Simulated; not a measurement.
# TaGe2As4 monolayer in a perpendicular field, part 2 of 3

Aim: how the TaGe2As4 monolayer screens a field along its normal, and what the field does to its bands. A positive field points along +c.

Plane-wave DFT, PBE-D3(BJ), built-in PAW.

So far. Step 2 (Relaxing the slab): The lattice constant a goes from 3.730 to 3.711 Å.

## 3. Atoms held, field 0, start network

A sawtooth potential applies the field, turning back in the middle of the vacuum. With the dipole correction the typed value is the field outside the slab. The induced dipole is small, so the SCF threshold is tight.

The cell differs from the one that the last finished run ended in (c 50.223 → 28.180 Å).

Contents of input.yaml:

```yaml
crystal:
  lattice:
    - [3.7105404402, 0.0, 0.0]
    - [-1.8552702201, 3.213422283, 0.0]
    - [0.0, 0.0, 28.1797340917]
  atoms:
    - { symbol: As, position: [0.0, 0.0, 0.3193784573] }
    - { symbol: Ge, position: [0.3333333333, 0.6666666667, 0.3604463161] }
    - { symbol: As, position: [0.3333333333, 0.6666666667, 0.4469196462] }
    - { symbol: Ta, position: [0.0, 0.0, 0.5] }
    - { symbol: As, position: [0.3333333333, 0.6666666667, 0.5530803538] }
    - { symbol: Ge, position: [0.3333333333, 0.6666666667, 0.6395536839] }
    - { symbol: As, position: [0.0, 0.0, 0.6806215427] }
kpoints:
  mp_grid: { grid: [12, 12, 1] }
  band_path:
    path: [[0, 0, 0], [0.5, 0, 0], [0.33333333, 0.33333333, 0], [0, 0, 0]]
    npoints: 16
hamiltonian:
  xc: pbe
  dispersion: d3bj
scf:
  occupations: { method: fermi_dirac, width: 0.02585 }
  convergence: { dr2_threshold: 1.0e-10 }
efield:
  axis: 3
  dipole_correction: true
  ramp_position: 0.97
  ramp_width: 0.06
  amplitude: 0
output:
  dos: { projected: true, e_range: [-6, 5] }
  bader: true
  write_potential: true
  write_density: true
  volumetric_format: npy
  elf: true
```

Run with:

```
> dft run input.yaml --threads 4 --pin off --max-ram 12288MiB --backend cpu --events-out ev --progress --plain --runs-dir out
```

Numbers of over 12 decimals in the logs are rounded to 6 here.

Output:

```text
[...]
Crystal: 7 atoms, lattice volume = 336.002 Å³
Basis set: ecut = 420 eV, 6587 PW (Γ)
Bands: 61, of which v1, the nominal top of the filled ones, is band 51 counted from 1 (50 counted from 0)
Symmetry: 6 space group operations
k-points: 19 of 144 (time reversal used)
[...]
SCF iter   1: F=—  HF=-37949.703123 eV  |F-HF|=—  |Δ(HF+E_count)|=         —  Δρ=2.92e-3  dr2=4.18e-2  ethr=1.77e-3  p=0.000 e·Å  D=1.93e-13 V/Å  ΔV_dip=-0.00 eV  dr2_dipole=4.72e-9  V_vac-E_F(+/−)=5.03/5.03 eV  ⟨swp⟩=7.3  Hψ=4516  notcnv=0  defer=1
efield: sawtooth ramp at fractional position 0.9700 (set: `efield.ramp_position`, or a place that a band, a saddle search or an elastic batch's reference lends), width 0.0600; the density the first Hamiltonian is built on has a dipole p = 0.000 e·Å; the dipole correction subtracts the counter field D = 1.93e-13 V/Å, which shifts the + side's vacuum level by -0.00 eV against the − side's; the planar-averaged density in the ramp window peaks in size at 2.0e-5 e/Å³
[...]
SCF iter   2: F=—  HF=-37949.704273 eV  |F-HF|=—  |Δ(HF+E_count)|=   1.15e-3  Δρ=1.16e-3  dr2=1.14e-2  ethr=4.14e-5  p=-0.000 e·Å  D=-1.00e-5 V/Å  ΔV_dip=0.00 eV  dr2_dipole=1.36e-8  V_vac-E_F(+/−)=4.93/4.93 eV  ⟨swp⟩=3.7  Hψ=2384  notcnv=0  defer=69
[...]
SCF iter  11: F=-37949.702496 eV  HF=-37949.702496 eV  |F-HF|=2.91e-11  |Δ(HF+E_count)|=  8.00e-11  Δρ=8.73e-8  dr2=2.94e-11  ethr=1.00e-12  p=0.000 e·Å  D=1.29e-8 V/Å  ΔV_dip=-0.00 eV  dr2_dipole=1.13e-14  V_vac-E_F(+/−)=4.91/4.91 eV  ⟨swp⟩=9.7  Hψ=3364  notcnv=0
SCF 1 converged in 11 iterations: F = -37949.702496 eV  dr2 = 2.94e-11
[...]
NSCF: frozen V_eff on 49 k-points
efield: sawtooth ramp at fractional position 0.9700 (kept from the solve that this one continues, or follows in the run), width 0.0600; the density the first Hamiltonian is built on has a dipole p = 0.000 e·Å; the dipole correction subtracts the counter field D = 1.29e-8 V/Å, which shifts the + side's vacuum level by -0.00 eV against the − side's; the planar-averaged density in the ramp window peaks in size at 3.5e-6 e/Å³
WARN: The output density's exchange-correlation potential varies sharply where the density is thin. Do not read a vacuum level from v_tot or v_xc, or from such a field of the output density. On a cell that repeats whose density bears no net charge and no dipole along the vacuum's axis use v_es (v_loc + v_h of the components); under efield.dipole_correction with no amplitude use v_es + v_field, which holds any externa [...]
SCF converged after 11 iterations
Free energy (F): -37949.702496 eV
[...]
Internal energy: -37949.695637 eV  (E = F + TS)
E sigma→0 (E₀):  -37949.699067 eV
Entropy (-TS):   -0.006859 eV (-0.980 meV/atom)
Fermi energy:    1.928807 eV
Dipole field:    D = -0.000000 V/Å  (p = -0.000000 e·Å, saw-weighted, corrected)
Work function:   Φ+ = 4.9062 eV   Φ− = 4.9062 eV
Levels:          The Fermi level and band energies are counted from a zero that moves with the ramp; work functions are not
[...]
--- Band table (eV; the first three rows and the last of 19) ---
  k-point 0: bands = [... 47 lower, 1.5617, 1.7231, 1.7231, 2.3175, 3.6815, 3.8457, 5.0227, 5.0227, ... 6 higher]
  k-point 1: bands = [... 47 lower, 1.3788, 1.4466, 1.5642, 2.3759, 4.2583, 4.2657, 4.8935, 4.9974, ... 6 higher]
  k-point 2: bands = [... 47 lower, 0.9871, 1.1928, 1.2054, 2.2378, 4.0589, 4.1453, 4.7961, 5.1874, ... 6 higher]
  k-point 18: bands = [... 47 lower, -0.4658, 0.3080, 1.0703, 2.6529, 3.0323, 3.3522, 4.2197, 4.2242, ... 6 higher]
--- Bader charges: 7 sites ---
  site symbol  charge [e]  shift [e]
     0     As     -0.2930     0.0002
     1     Ge      0.4143     0.0002
     2     As     -0.7968     0.0019
     3     Ta      1.3509     0.0038
     4     As     -0.7968     0.0019
     5     Ge      0.4143     0.0002
     6     As     -0.2930     0.0002
  estimated error of the sums over rays = 8.6e-4 e
```

Run time: 35 s. Hardware: 4 threads of Intel Xeon Platinum 8559C (Emerald Rapids), shared host; peak memory 1.2 GiB.

In the SCF lines HF is the Harris–Foulkes energy and dr2 the Hartree energy of the density residual, in eV; the loop may stop once dr2 is under the threshold and the program's other checks hold. Hψ counts applications of the Hamiltonian.

This step gave:

* energy at zero smearing: -37949.6991 eV
* work function, upper face: 4.906 eV
* dipole along the normal: -1.81e-7 e·Å

Running mean over a fixed 2.8 Å (it still follows the layers) of the planar mean; the ramp of the sawtooth is left out. The electron's electrostatic potential energy less the Fermi level by z:

```tsv
z (Å)	electron's electrostatic potential energy less the Fermi level (eV)
4	4.91
5	4.90
6	4.85
7	3.97
8	1.30
9	-2.99
10	-3.86
11	-2.53
12	-1.09
13	-5.00
14	-6.92
15	-5.69
16	-1.34
17	-2.07
18	-3.60
19	-3.57
20	0.565
21	3.55
22	4.81
23	4.90
24	4.91
25	4.91
```

The density of states has structure finer than the step of the table below, so its rows give means over 0.2 eV, whole bins alone (the curve runs from -6 to 1.99 eV). Peaks (eV: height): -4.46: 10.5, -3.96: 8.38, -2.94: 12.5, -2.00: 9.45, -1.64: 10.1, -1.37: 8.62, -1.15: 8.73.

The density of states by energy, zero at the Fermi level; means over each step:

```tsv
energy (eV)	density of states (states/eV a cell)
-5.8	1.08
-5.6	1.02
-5.4	0
-5.2	0
-5.0	0
-4.8	1.11
-4.6	3.33
-4.4	6.33
-4.2	3.32
-4.0	4.20
-3.8	4.47
-3.6	3.03
-3.4	3.11
-3.2	3.07
-3.0	4.15
-2.8	3.57
-2.6	4.59
-2.4	5.72
-2.2	5.54
-2.0	7.54
-1.8	5.19
-1.6	5.84
-1.4	7.08
-1.2	7.23
-1.0	6.10
-0.8	2.83
-0.6	1.73
-0.4	1.92
-0.2	2.22
0.0	2.93
0.2	1.74
0.4	1.56
0.6	0.264
0.8	0.00382
1.0	0.126
1.2	2.64
1.4	2.64
1.6	1.72
1.8	2.26
```

Projected DOS per atom over height of the atomic layer and energy from the Fermi level. Layers: As Ge As Ta As Ge As from below.

Ten even steps from '0' (0.00 states/eV) to '9' (1.86 states/eV), each cell a mean:
```
1103011
1103011
0102010
0000000
0005000
0009000
0014100
1022201
5176715
5167615
6245426
6344436
4343434
2223222
2223222
2222222
2243422
2353532
0022200
0000000
0000000
1100011
```
Columns: height of the atomic layer (Å) from 9 to 19.2 (not evenly spaced); rows upwards: energy from the Fermi level (eV) from -5.96 to 1.96.

Electronic bands along the path, in eV, zero at the Fermi level:

```tsv
point	band 47	band 48	band 49	band 50	band 51	band 52	band 53	band 54
Γ	-0.37	-0.37	-0.21	-0.21	0.39	1.75	1.92	3.09
halfway	-1.68	-1.16	-1.11	-1.05	-0.02	1.75	1.92	2.44
M	-1.97	-1.71	-1.69	-0.66	-0.51	1.29	1.50	2.18
halfway	-2.06	-1.95	-1.64	-1.13	0.06	1.30	2.06	2.20
K	-2.74	-2.39	-1.62	-0.86	0.72	1.10	1.42	2.29
halfway	-1.91	-1.37	-1.34	-0.99	-0.03	1.97	2.56	2.82
Γ	-0.37	-0.37	-0.21	-0.21	0.39	1.75	1.92	3.09
```

ELF in the ca plane at fractional y = 0.667, with atoms of Ge and As within 0.2 Å of it. It is the smooth field of the valence electrons, not physical close to the nuclei.

Values, 6 rows by 16 columns, each cell a mean:
```
0.00 0.09 0.50 0.62 0.51 0.22 0.10 0.31 0.18 0.18 0.31 0.10 0.22 0.51 0.62 0.50
0.00 0.07 0.43 0.59 0.55 0.29 0.18 0.46 0.23 0.23 0.46 0.18 0.29 0.55 0.59 0.43
0.00 0.01 0.12 0.34 0.46 0.38 0.53 0.63 0.47 0.47 0.63 0.53 0.38 0.46 0.34 0.12
0.00 0.00 0.02 0.16 0.21 0.20 0.64 0.28 0.43 0.43 0.28 0.64 0.20 0.21 0.16 0.02
0.00 0.00 0.03 0.20 0.27 0.25 0.63 0.39 0.45 0.45 0.39 0.63 0.25 0.27 0.20 0.03
0.00 0.03 0.22 0.44 0.54 0.40 0.43 0.67 0.42 0.42 0.67 0.43 0.40 0.54 0.44 0.22
```
Columns run along c (16.0 Å, from fractional 0.19 to 0.76 of the cell), rows up along a (3.7 Å). Atoms in or near the plane, at fractional coordinates: Ge at (0.36, 0.33), As at (0.45, 0.33), As at (0.55, 0.33), Ge at (0.64, 0.33).

Electrostatic potential energy in the ca plane at fractional y = 0.667, with atoms of Ge and As within 0.2 Å of it. With pseudopotentials it is smooth inside the atoms' cores, unlike the true potential.

Ten even steps from '0' (-23 eV) to '9' (7 eV), each cell a mean:
```
99999999999999999998767889999998875567899999
99999999999999999998667889999999864457899999
99999999999999999998777888999998875567889999
99999999999999999998877666888766777777667888
99999999999999999999874102577433368874333577
99999999999999999999861000264388447863795364
99999999999999999999850000163599637853998363
99999999999999999999861000265378447863684365
99999999999999999999875212687433477875333687
99999999999999999998877777898877777677777898
```
Columns run along c (16.0 Å, from fractional 0.06 to 0.62 of the cell; values clipped at the 3rd and 97th percentile), rows up along a (3.7 Å). Atoms in or near the plane, at fractional coordinates: Ge at (0.36, 0.33), As at (0.45, 0.33), As at (0.55, 0.33).

Valence density in the ca plane at fractional y = 0.667, with atoms of Ge and As within 0.2 Å of it. It is the smooth field of the valence electrons, not physical close to the nuclei.

Ten steps, logarithmic in the rise over the least value, from '0' (0 e/Å³) to '9' (35 e/Å³), each cell a mean:
```
00000000000000000000111100000000011111000000
00000000000000000000111000000000011110000000
00000000000000000000111100000000111111100000
00000000000000000000011111000111111111111000
00000000000000000000011332111234211112342111
00000000000000000000012685212477521113775211
00000000000000000000013897212589621114897322
00000000000000000000012675212467421113675211
00000000000000000000011222111233211112232111
00000000000000000000011110000011111111111000
```
Columns run along c (16.0 Å, from fractional 0.06 to 0.62 of the cell), rows up along a (3.7 Å). Atoms in or near the plane, at fractional coordinates: Ge at (0.36, 0.33), As at (0.45, 0.33), As at (0.55, 0.33).

The work function of the upper face is 4.91 eV.

## 4. Atoms held, field 0.1 V/Å

Changes to input.yaml since step 3:

```diff
@@ -27,8 +27,6 @@
   dipole_correction: true
-  ramp_position: 0.97
-  ramp_width: 0.06
-  amplitude: 0
+  ramp_position: 0.9606
+  ramp_width: 0.0788
+  amplitude: 0.1
 output:
-  dos: { projected: true, e_range: [-6, 5] }
-  bader: true
   write_potential: true
@@ -36,2 +34 @@
   volumetric_format: npy
-  elf: true
```

Output:

```text
[...]
Crystal: 7 atoms, lattice volume = 336.002 Å³
Basis set: ecut = 420 eV, 6587 PW (Γ)
Bands: 61, of which v1, the nominal top of the filled ones, is band 51 counted from 1 (50 counted from 0)
Symmetry: 6 space group operations
k-points: 19 of 144 (time reversal used)
[...]
k-point 0: bands = [... 47 lower, 1.5604, 1.7238, 1.7238, 2.3171, 3.6786, 3.8474, 5.0217, 5.0217, ... 6 higher]
  k-point 1: bands = [... 47 lower, 1.3777, 1.4461, 1.5647, 2.3755, 4.2394, 4.2829, 4.8913, 4.9980, ... 6 higher]
  k-point 2: bands = [... 47 lower, 0.9864, 1.1923, 1.2056, 2.2374, 4.0541, 4.1487, 4.7951, 5.1870, ... 6 higher]
  k-point 18: bands = [... 47 lower, -0.4665, 0.3075, 1.0702, 2.6524, 3.0317, 3.3517, 4.2193, 4.2232, ... 6 higher]
[key lines of the parts left out:]
SCF converged after 13 iterations
Free energy (F): -37949.706579 eV
Fermi energy:    1.928378 eV
Dipole field:    D = 0.043976 V/Å  (p = 0.081657 e·Å, saw-weighted, corrected)
```

Run time: 16 s. Hardware: 4 threads; peak memory 1.1 GiB.

The dipole is 0.0817 e·Å.

## 5. Single point, field -0.1 V/Å

Changes to input.yaml since step 4:

```diff
@@ -29,3 +29,3 @@
   ramp_width: 0.0788
-  amplitude: 0.1
+  amplitude: -0.1
 output:
```

Output:

```text
[...]
Crystal: 7 atoms, lattice volume = 336.002 Å³
Basis set: ecut = 420 eV, 6587 PW (Γ)
Bands: 61, of which v1, the nominal top of the filled ones, is band 51 counted from 1 (50 counted from 0)
Symmetry: 6 space group operations
k-points: 19 of 144 (time reversal used)
[...]
k-point 0: bands = [... 47 lower, 1.5604, 1.7238, 1.7238, 2.3171, 3.6786, 3.8474, 5.0217, 5.0217, ... 6 higher]
  k-point 1: bands = [... 47 lower, 1.3777, 1.4461, 1.5647, 2.3755, 4.2394, 4.2829, 4.8913, 4.9980, ... 6 higher]
  k-point 2: bands = [... 47 lower, 0.9864, 1.1923, 1.2056, 2.2374, 4.0541, 4.1487, 4.7951, 5.1870, ... 6 higher]
  k-point 18: bands = [... 47 lower, -0.4665, 0.3075, 1.0702, 2.6524, 3.0317, 3.3517, 4.2193, 4.2232, ... 6 higher]
[key lines of the parts left out:]
SCF converged after 13 iterations
Free energy (F): -37949.706579 eV
Fermi energy:    1.928378 eV
Dipole field:    D = -0.043976 V/Å  (p = -0.081657 e·Å, saw-weighted, corrected)
```

The job ended after 17 s (4 threads; peak memory 1.1 GiB).

The dipole is -0.0817 e·Å.

## 6. Single point, field 0.5 V/Å

Changes to input.yaml since step 5:

```diff
@@ -27,5 +27,5 @@
   dipole_correction: true
-  ramp_position: 0.9606
-  ramp_width: 0.0788
-  amplitude: -0.1
+  ramp_position: 0.9026
+  ramp_width: 0.1947
+  amplitude: 0.5
 output:
```

Output:

```text
[...]
Crystal: 7 atoms, lattice volume = 336.002 Å³
Basis set: ecut = 420 eV, 6587 PW (Γ)
Bands: 61, of which v1, the nominal top of the filled ones, is band 51 counted from 1 (50 counted from 0)
Symmetry: 6 space group operations
k-points: 19 of 144 (time reversal used)
[...]
k-point 0: bands = [... 47 lower, 1.5317, 1.7372, 1.7372, 2.3060, 3.6202, 3.8780, 4.9463, 4.9995, ... 6 higher]
  k-point 1: bands = [... 47 lower, 1.3544, 1.4351, 1.5740, 2.3657, 4.1259, 4.3512, 4.8256, 4.9949, ... 6 higher]
  k-point 2: bands = [... 47 lower, 0.9704, 1.1803, 1.2093, 2.2282, 3.9748, 4.1900, 4.7656, 5.1669, ... 6 higher]
  k-point 18: bands = [... 47 lower, -0.4838, 0.2963, 1.0682, 2.6416, 3.0183, 3.3414, 4.2000, 4.2107, ... 6 higher]
[key lines of the parts left out:]
SCF converged after 13 iterations
Free energy (F): -37949.804602 eV
Fermi energy:    1.918265 eV
Dipole field:    D = 0.220050 V/Å  (p = 0.408602 e·Å, saw-weighted, corrected)
```

Wall time 17 s (4 threads); peak memory 1.1 GiB; 66 s of CPU time.

The dipole is 0.409 e·Å.

## 7. Atoms held, field -0.3 V/Å

Changes to input.yaml since step 6:

```diff
@@ -27,6 +27,8 @@
   dipole_correction: true
-  ramp_position: 0.9026
-  ramp_width: 0.1947
-  amplitude: 0.5
+  ramp_position: 0.9581
+  ramp_width: 0.0839
+  amplitude: -0.3
 output:
+  dos: { projected: true, e_range: [-6, 5] }
+  bader: true
   write_potential: true
@@ -34 +36,2 @@
   volumetric_format: npy
+  elf: true
```

Output:

```text
[...]
Crystal: 7 atoms, lattice volume = 336.002 Å³
Basis set: ecut = 420 eV, 6587 PW (Γ)
Bands: 61, of which v1, the nominal top of the filled ones, is band 51 counted from 1 (50 counted from 0)
Symmetry: 6 space group operations
k-points: 19 of 144 (time reversal used)
[...]
k-point 18: bands = [... 47 lower, -0.4722, 0.3039, 1.0697, 2.6490, 3.0274, 3.3484, 4.2156, 4.2166, ... 6 higher]
--- Bader charges: 7 sites ---
  site symbol  charge [e]  shift [e]
     0     As     -0.2709     0.0002
     1     Ge      0.4121     0.0002
     2     As     -0.7986     0.0019
     3     Ta      1.3507     0.0038
     4     As     -0.7947     0.0019
     5     Ge      0.4165     0.0002
     6     As     -0.3151     0.0002
  estimated error of the sums over rays = 9.5e-4 e
[key lines of the parts left out:]
SCF converged after 13 iterations
Free energy (F): -37949.739244 eV
Fermi energy:    1.925158 eV
Dipole field:    D = -0.131958 V/Å  (p = -0.245028 e·Å, saw-weighted, corrected)
```

It took 37 s on 4 threads; peak memory 1.2 GiB.

The dipole is -0.245 e·Å.

## 8. Response, atoms held

This step: plane-wave DFT, PBE-D3(BJ), built-in PAW; response to a field along the normal, atoms held.

The dipoles give the slope, and the difference of two potentials shows where the field is screened.

Numbers from this step:

| Item | Value |
| --- | --- |
| equivalent conductor thickness p/(ε₀AE) | 12.39 Å |
| distance between the outer atoms | 10.18 Å |

The dipole of the cell by applied field:

```tsv
applied field (V/Å)	dipole of the cell (e·Å)
-0.300	-0.245
-0.100	-0.0817
0.000	0
0.100	0.0817
0.500	0.409
```

Local field over the applied field, running mean. From the potentials at -0.1 and 0.1 V/Å; running mean over 2.5 Å. Local field over applied field against z:

```tsv
z (Å)	local field over applied field
4.5	0.998
5.0	0.994
5.5	0.982
6.0	0.953
6.5	0.886
7.0	0.762
7.5	0.594
8.0	0.414
8.5	0.242
9.0	0.107
9.5	0.0462
10.0	0.0366
10.5	0.0382
11.0	0.0497
11.5	0.0583
12.0	0.0424
12.5	0.0262
13.0	0.0265
13.5	0.0223
14.0	0.0134
14.5	0.0183
15.0	0.0266
15.5	0.0253
16.0	0.0345
16.5	0.0551
17.0	0.0549
17.5	0.0409
18.0	0.0365
18.5	0.0396
19.0	0.0762
19.5	0.187
20.0	0.351
20.5	0.530
21.0	0.705
21.5	0.849
22.0	0.935
22.5	0.975
23.0	0.991
23.5	0.997
24.0	0.999
```

Electrons, planar mean, per unit field. The induced electron density by z:

```tsv
z (Å)	induced electron density (e/Å³ per V/Å)
4.5	9.2e-6
5.0	2.8e-5
5.5	8.3e-5
6.0	2.3e-4
6.5	5.9e-4
7.0	0.00141
7.5	0.00279
8.0	0.00353
8.5	0.00152
9.0	6.2e-4
9.5	6.0e-4
10.0	-6.0e-4
10.5	-9.5e-4
11.0	4.5e-4
11.5	2.9e-4
12.0	-1.8e-4
12.5	5.7e-4
13.0	3.3e-4
13.5	-7.6e-4
14.0	-1.8e-4
14.5	7.4e-4
15.0	5.4e-5
15.5	-5.7e-4
16.0	-7.6e-5
16.5	-2.6e-5
17.0	-5.6e-4
17.5	3.9e-4
18.0	0.00107
18.5	-3.7e-4
19.0	-5.4e-4
19.5	-9.3e-4
20.0	-0.00309
20.5	-0.00327
21.0	-0.00186
21.5	-8.2e-4
22.0	-3.2e-4
22.5	-1.2e-4
23.0	-4.2e-5
23.5	-1.4e-5
24.0	-4.4e-6
```

By hand: between -0.1 and 0.1 V/Å the dipole changes by 0.1633 e·Å, a slope of 0.8166 e·Å²/V. A perfect conductor of thickness t has p = ε₀AEt, so t = 180.95 × 0.8166 / 11.924 = 12.39 Å (e/ε₀ = 180.95 V·Å, A in Å²).

The induced dipole is that of a conductor 12.39 Å thick.

(Continued in part 3 of 3.)

[Logs are printed without paths, hosts, clocks, repeated set-up lines and the standing remarks that a program may print on its own settings, such as how far it seeks lower states.]

[Hosts, paths, dates, database ids (printed as entryN), source tags and the programs' standing remarks are cut or masked in the printed files.]

[Maps of the electrostatic potential energy from the program leave out the sawtooth potential of an applied field or a dipole correction, so their vacuum need not be flat; planar profiles and work functions include it.]

[The density of states shown here was stored with 400 of the rows of the run's finer table, so its peaks can read low, often by over a quarter, or be missed, and its means over a window can be off by a tenth or more.]
